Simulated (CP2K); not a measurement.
# Core excitations of fluorocarbonylbenzene, part 2 of 2

Where do the core excitations of fluorocarbonylbenzene lie (C K edge), and which settings decide that?

CP2K 2026.2; core excitations of fluorocarbonylbenzene by linear-response TDDFT with core-valence separation.

So far. Step 2 (Relaxing the start structure): The optimisation converged. Bond lengths (Å): O1–C2 1.200, C2–F3 1.389, C2–C4 1.473, C4–C5 1.406, C4–C9 1.404, C5–C6 1.393, C6–C7 1.400, C7–C8 1.399, C8–C9 1.395, C–H 1.088 to 1.090.

## 4. GW2X correction, C K edge

Level of this step: core excitations by linear-response TDDFT with core-valence separation, all-electron GAPW, PBEh(45%), GW2X correction of the core level (CP2K).

Changed: GW2X switched on. The orbitals of the earlier run with this functional and basis are copied in, so most of the SCF is skipped.

Input file run.inp:

```
&GLOBAL
  PROJECT mol
  RUN_TYPE ENERGY
  PRINT_LEVEL LOW
  PREFERRED_DIAG_LIBRARY SCALAPACK
&END GLOBAL
&FORCE_EVAL
  &DFT
    BASIS_SET_FILE_NAME EMSL_BASIS_SETS
    POTENTIAL_FILE_NAME POTENTIAL
    AUTO_BASIS RI_XAS MEDIUM
    CHARGE 0
    &MGRID
      CUTOFF 300
      REL_CUTOFF 50
      NGRIDS 5
    &END MGRID
    &QS
      METHOD GAPW
    &END QS
    &POISSON
      PERIODIC NONE
      PSOLVER WAVELET
    &END POISSON
    &SCF
      SCF_GUESS RESTART
      EPS_SCF 1.0E-07
      MAX_SCF 60
    &END SCF
    &XC
      &XC_FUNCTIONAL
        &HYB_GGA_XC_PBEH
          _BETA 0.45
        &END HYB_GGA_XC_PBEH
      &END XC_FUNCTIONAL
      &HF
        FRACTION 0.45
        &MEMORY
          MAX_MEMORY 4800
        &END MEMORY
      &END HF
    &END XC
    &XAS_TDP
      &DONOR_STATES
        DEFINE_EXCITED BY_INDEX
        ATOM_LIST 2 4 5 6 7
        STATE_TYPES 1s 1s 1s 1s 1s
        N_SEARCH 9
        LOCALIZE
      &END DONOR_STATES
      TAMM_DANCOFF T
      N_EXCITED 30
      GRID C 150 200
      &KERNEL
        RI_REGION 3
        &XC_FUNCTIONAL
          &HYB_GGA_XC_PBEH
            _BETA 0.45
          &END HYB_GGA_XC_PBEH
        &END XC_FUNCTIONAL
        &EXACT_EXCHANGE
          FRACTION 0.45
        &END EXACT_EXCHANGE
      &END KERNEL
      &GW2X
      &END GW2X
    &END XAS_TDP
    &LOCALIZE
    &END LOCALIZE
  &END DFT
  &SUBSYS
    &CELL
      ABC 15 15 15
      PERIODIC NONE
    &END CELL
    &TOPOLOGY
      &CENTER_COORDINATES
      &END CENTER_COORDINATES
    &END TOPOLOGY
    &COORD
      O     3.129488   -0.765680   -0.031662
      C     2.332983    0.121697    0.104648
      F     2.798812    1.402987    0.368930
      C     0.862426    0.059288    0.035824
      C     0.269622   -1.187744   -0.229550
      C    -1.117428   -1.293777   -0.294026
      C    -1.917105   -0.161818   -0.094081
      C    -1.328043    1.079742    0.166517
      C     0.060369    1.194963    0.232663
      H     0.911931   -2.054122   -0.381981
      H    -1.578371   -2.260057   -0.495985
      H    -3.002545   -0.249460   -0.139442
      H    -1.952019    1.958729    0.323531
      H     0.529882    2.155253    0.434614
    &END COORD
    &KIND O
      BASIS_SET aug-cc-pVDZ
      POTENTIAL ALL
    &END KIND
    &KIND C
      BASIS_SET aug-cc-pVDZ
      POTENTIAL ALL
    &END KIND
    &KIND F
      BASIS_SET aug-cc-pVDZ
      POTENTIAL ALL
    &END KIND
    &KIND H
      BASIS_SET aug-cc-pVDZ
      POTENTIAL ALL
    &END KIND
  &END SUBSYS
&END FORCE_EVAL
```

Launch:

```
$ OMP_NUM_THREADS=2 cp2k.psmp -i run.inp -o run.out
```

Numbers of over 12 decimals in the logs are rounded to 6 here.

The program printed:

```text
 [... SCF ...]
 Total energy:                                              -444.422352
 [...]
  # Start of calculations for donor state of type 1s for atom   5 of kind C
    The following localized MO(s) have been associated with the donor state(s)
    based on the overlap with the components of a minimal STO basis:
                                             Spin   MO index     overlap(sum)
                                                1          7          0.97094
    The next best overlap for spin 1 is 0.00000 for MO with index    1
    Mulliken population analysis retricted to the associated MO(s) yields:
                                                  Spin  MO index     charge
                                                     1         7      0.969
    - GW2X correction for donor MO with spin  1 and MO index    7:
                             iteration                convergence (eV)
                                     1                       11.006402
                                     2                        2.222744
                                     3                        0.033748
                                     4                        0.000007
      Final GW2X shift for this donor MO (eV):   5.843149
    Calculations done:
    First singlet XAS excitation energy (eV):                286.729495
    Ionization potentials for XPS (GW2X):                    292.771991
  # Start of calculations for donor state of type 1s for atom   6 of kind C
    The following localized MO(s) have been associated with the donor state(s)
    based on the overlap with the components of a minimal STO basis:
                                             Spin   MO index     overlap(sum)
                                                1          9          0.97487
    The next best overlap for spin 1 is 0.00000 for MO with index    1
    Mulliken population analysis retricted to the associated MO(s) yields:
                                                  Spin  MO index     charge
                                                     1         9      0.973
    - GW2X correction for donor MO with spin  1 and MO index    9:
                             iteration                convergence (eV)
[...]
Final GW2X shift for this donor MO (eV):   5.849129
    Calculations done:
    First singlet XAS excitation energy (eV):                287.273432
    Ionization potentials for XPS (GW2X):                    292.617802
  # Computing the RI 3-center Exchange integrals for batch    2(/   3) of 1 atoms of kind: C
  # Start of calculations for donor state of type 1s for atom   7 of kind C
    The following localized MO(s) have been associated with the donor state(s)
    based on the overlap with the components of a minimal STO basis:
                                             Spin   MO index     overlap(sum)
[...]
The next best overlap for spin 1 is 0.00000 for MO with index    1
    Mulliken population analysis retricted to the associated MO(s) yields:
                                                  Spin  MO index     charge
[...]
- GW2X correction for donor MO with spin  1 and MO index    6:
                             iteration                convergence (eV)
[...]
Final GW2X shift for this donor MO (eV):   5.762218
    Calculations done:
    First singlet XAS excitation energy (eV):                286.715411
    Ionization potentials for XPS (GW2X):                    292.709316
  # Computing the RI 3-center Exchange integrals for batch    3(/   3) of 2 atoms of kind: C
  # Start of calculations for donor state of type 1s for atom   2 of kind C
    The following localized MO(s) have been associated with the donor state(s)
    based on the overlap with the components of a minimal STO basis:
                                             Spin   MO index     overlap(sum)
[...]
The next best overlap for spin 1 is 0.00000 for MO with index    1
    Mulliken population analysis retricted to the associated MO(s) yields:
                                                  Spin  MO index     charge
[...]
- GW2X correction for donor MO with spin  1 and MO index    3:
                             iteration                convergence (eV)
[...]
Final GW2X shift for this donor MO (eV):   6.748221
    Calculations done:
    First singlet XAS excitation energy (eV):                290.377774
    Ionization potentials for XPS (GW2X):                    297.594471
  # Start of calculations for donor state of type 1s for atom   4 of kind C
    The following localized MO(s) have been associated with the donor state(s)
    based on the overlap with the components of a minimal STO basis:
                                             Spin   MO index     overlap(sum)
                                                1          4          0.97668
    The next best overlap for spin 1 is 0.00000 for MO with index    1
    Mulliken population analysis retricted to the associated MO(s) yields:
                                                  Spin  MO index     charge
                                                     1         4      0.975
    - GW2X correction for donor MO with spin  1 and MO index    4:
                             iteration                convergence (eV)
[...]
3                        0.029400
                                     4                        0.000005
      Final GW2X shift for this donor MO (eV):   5.576126
    Calculations done:
    First singlet XAS excitation energy (eV):                287.013328
    Ionization potentials for XPS (GW2X):                    292.770807
  !===========================================================================!
  !     End of TDDFPT driven X-rays absorption spectroscopy calculations      !
  !===========================================================================!
 ENERGY| Total FORCE_EVAL ( QS ) energy [hartree]           -442.338586
```

Run time: 79 s. Hardware: 2 threads of Arm Neoverse V1, shared host; peak memory 4 GiB; 2.4 min of CPU time.

The closing ENERGY line (-442.339 Ha) differs from the SCF total energy (-444.422 Ha); it is printed after the GW2X step and isn't used here.

Against PBEh(45%) in aug-cc-pVDZ, the leading lines move by +6.75 eV (C2, to 290.38), +5.57 eV (C4, to 287.01), +5.84 eV (C5, to 286.73), +5.85 eV (C6, to 287.27) and +5.76 eV (C7, to 286.71).

```tsv
atom	GW2X shift (eV)	core ionisation energy (eV)	leading line (eV)	term value (eV)
C2	6.75	297.59	290.38	7.21
C4	5.58	292.77	287.01	5.76
C5	5.84	292.77	286.73	6.04
C6	5.85	292.62	287.27	5.35
C7	5.76	292.71	286.71	6.00
```

## 5. Another basis, C K edge

Changed: basis from aug-cc-pVDZ to 6-311G**.

Input file run.inp:

```
&GLOBAL
  PROJECT mol
  RUN_TYPE ENERGY
  PRINT_LEVEL LOW
  PREFERRED_DIAG_LIBRARY SCALAPACK
&END GLOBAL
&FORCE_EVAL
  &DFT
    BASIS_SET_FILE_NAME EMSL_BASIS_SETS
    POTENTIAL_FILE_NAME POTENTIAL
    AUTO_BASIS RI_XAS MEDIUM
    CHARGE 0
    &MGRID
      CUTOFF 300
      REL_CUTOFF 50
      NGRIDS 5
    &END MGRID
    &QS
      METHOD GAPW
    &END QS
    &POISSON
      PERIODIC NONE
      PSOLVER WAVELET
    &END POISSON
    &SCF
      SCF_GUESS ATOMIC
      EPS_SCF 1.0E-07
      MAX_SCF 60
    &END SCF
    &XC
      &XC_FUNCTIONAL
        &HYB_GGA_XC_PBEH
          _BETA 0.45
        &END HYB_GGA_XC_PBEH
      &END XC_FUNCTIONAL
      &HF
        FRACTION 0.45
        &MEMORY
          MAX_MEMORY 4800
        &END MEMORY
      &END HF
    &END XC
    &XAS_TDP
      &DONOR_STATES
        DEFINE_EXCITED BY_INDEX
        ATOM_LIST 2 4 5 6 7
        STATE_TYPES 1s 1s 1s 1s 1s
        N_SEARCH 9
        LOCALIZE
      &END DONOR_STATES
      TAMM_DANCOFF T
      N_EXCITED 30
      GRID C 150 200
      &KERNEL
        RI_REGION 3
        &XC_FUNCTIONAL
          &HYB_GGA_XC_PBEH
            _BETA 0.45
          &END HYB_GGA_XC_PBEH
        &END XC_FUNCTIONAL
        &EXACT_EXCHANGE
          FRACTION 0.45
        &END EXACT_EXCHANGE
      &END KERNEL
    &END XAS_TDP
    &LOCALIZE
    &END LOCALIZE
  &END DFT
  &SUBSYS
    &CELL
      ABC 15 15 15
      PERIODIC NONE
    &END CELL
    &TOPOLOGY
      &CENTER_COORDINATES
      &END CENTER_COORDINATES
    &END TOPOLOGY
    &COORD
      O     3.129488   -0.765680   -0.031662
      C     2.332983    0.121697    0.104648
      F     2.798812    1.402987    0.368930
      C     0.862426    0.059288    0.035824
      C     0.269622   -1.187744   -0.229550
      C    -1.117428   -1.293777   -0.294026
      C    -1.917105   -0.161818   -0.094081
      C    -1.328043    1.079742    0.166517
      C     0.060369    1.194963    0.232663
      H     0.911931   -2.054122   -0.381981
      H    -1.578371   -2.260057   -0.495985
      H    -3.002545   -0.249460   -0.139442
      H    -1.952019    1.958729    0.323531
      H     0.529882    2.155253    0.434614
    &END COORD
    &KIND O
      BASIS_SET 6-311G**
      POTENTIAL ALL
    &END KIND
    &KIND C
      BASIS_SET 6-311G**
      POTENTIAL ALL
    &END KIND
    &KIND F
      BASIS_SET 6-311G**
      POTENTIAL ALL
    &END KIND
    &KIND H
      BASIS_SET 6-311G**
      POTENTIAL ALL
    &END KIND
  &END SUBSYS
&END FORCE_EVAL
```

The program printed:

```text
 [... SCF ...]
 Total energy:                                              -444.469568
 [...]
  # Start of calculations for donor state of type 1s for atom   5 of kind C
    The following localized MO(s) have been associated with the donor state(s)
    based on the overlap with the components of a minimal STO basis:
                                             Spin   MO index     overlap(sum)
                                                1          7          0.99867
[...]
Mulliken population analysis retricted to the associated MO(s) yields:
                                                  Spin  MO index     charge
                                                     1         4      1.000
    Calculations done:
    First singlet XAS excitation energy (eV):                281.195747
  !===========================================================================!
  !     End of TDDFPT driven X-rays absorption spectroscopy calculations      !
  !===========================================================================!
 ENERGY| Total FORCE_EVAL ( QS ) energy [hartree]           -444.469568
```

The job ended after 96 s (2 threads; peak memory 2.2 GiB; 2.6 min of CPU time).

Against PBEh(45%) in aug-cc-pVDZ, the leading lines move by -0.26 eV (C2, to 283.37), -0.24 eV (C4, to 281.20), -0.21 eV (C5, to 280.68), -0.24 eV (C6, to 281.18) and -0.24 eV (C7, to 280.71). The next line of C2 over the strength cut lies 5.01 eV higher, against 4.85.

```tsv
atom	energy (eV)	states	strength, one atom
C2 (bonded to C, F and O)	283.37	1	0.0694
	288.38	1	0.0150
	288.62	1	0.0573
	290.70	1	0.0124
C4 (bonded to 3 C)	281.20	1	0.0327
	284.71	1	0.0242
	286.25	1	0.0118
	287.50	1	0.0089
C5 (bonded to 2 C and H)	280.68	1	0.0529
	282.87	1	0.0031
	285.38	1	0.0195
	287.04	1	0.0069
C6 (bonded to 2 C and H)	281.18	1	0.0525
	284.84	1	0.0206
	285.81	1	0.0045
	286.85	1	0.0029
C7 (bonded to 2 C and H)	280.71	1	0.0526
	284.94	1	0.0212
	285.72	1	0.0088
	287.13	1	0.0029
```

## 6. The C K edge level by level

```tsv
level	exact exchange (%)	C2 (eV)	C4 (eV)	C5 (eV)	C6 (eV)	C7 (eV)
PBEh(45%)	45	283.63	281.44	280.89	281.42	280.95
PBEh(45%) + GW2X	45	290.38	287.01	286.73	287.27	286.71
```

Leading lines.

## 7. Results

```
C 1s ionisation energy, PBEh(45%) + GW2X  : C2 297.59, C4 292.77, C5 292.77, C6 292.62 and C7 292.71 eV
C K edge, leading lines, PBEh(45%) + GW2X : C2 290.38 eV, C4 287.01 eV, C5 286.73 eV, C6 287.27 eV and C7 286.71 eV
```

In words: At PBEh(45%) + GW2X the leading lines run from C7 (bonded to 2 C and H) to C2 (bonded to C, F and O) over 3.67 eV. Not shown: BHandHLYP at the C K edge, which gave a spurious low root or one that runs against the share of exact exchange. Lines are vertical, at one geometry, with no vibrational structure. GW2X ionisation energies and lines can be off by 1 to 2 eV either way, and a good line position may hide errors that cancel. Atoms with the same bonds but other surroundings in this conformer are left out. These values hold no scalar relativity, about 0.1 eV for C 1s. Rydberg lines, and the discretised continuum above threshold, depend on the basis and the box.

[Banner, clock and machine lines of the logs are left out without a mark of their own.]

[Logs are printed without paths, hosts, clocks, repeated set-up lines and the standing remarks that a program may print on its own settings, such as how far it seeks lower states.]

[Hosts, paths, dates, database ids (printed as entryN), source tags and the programs' standing remarks are cut or masked in the printed files.]
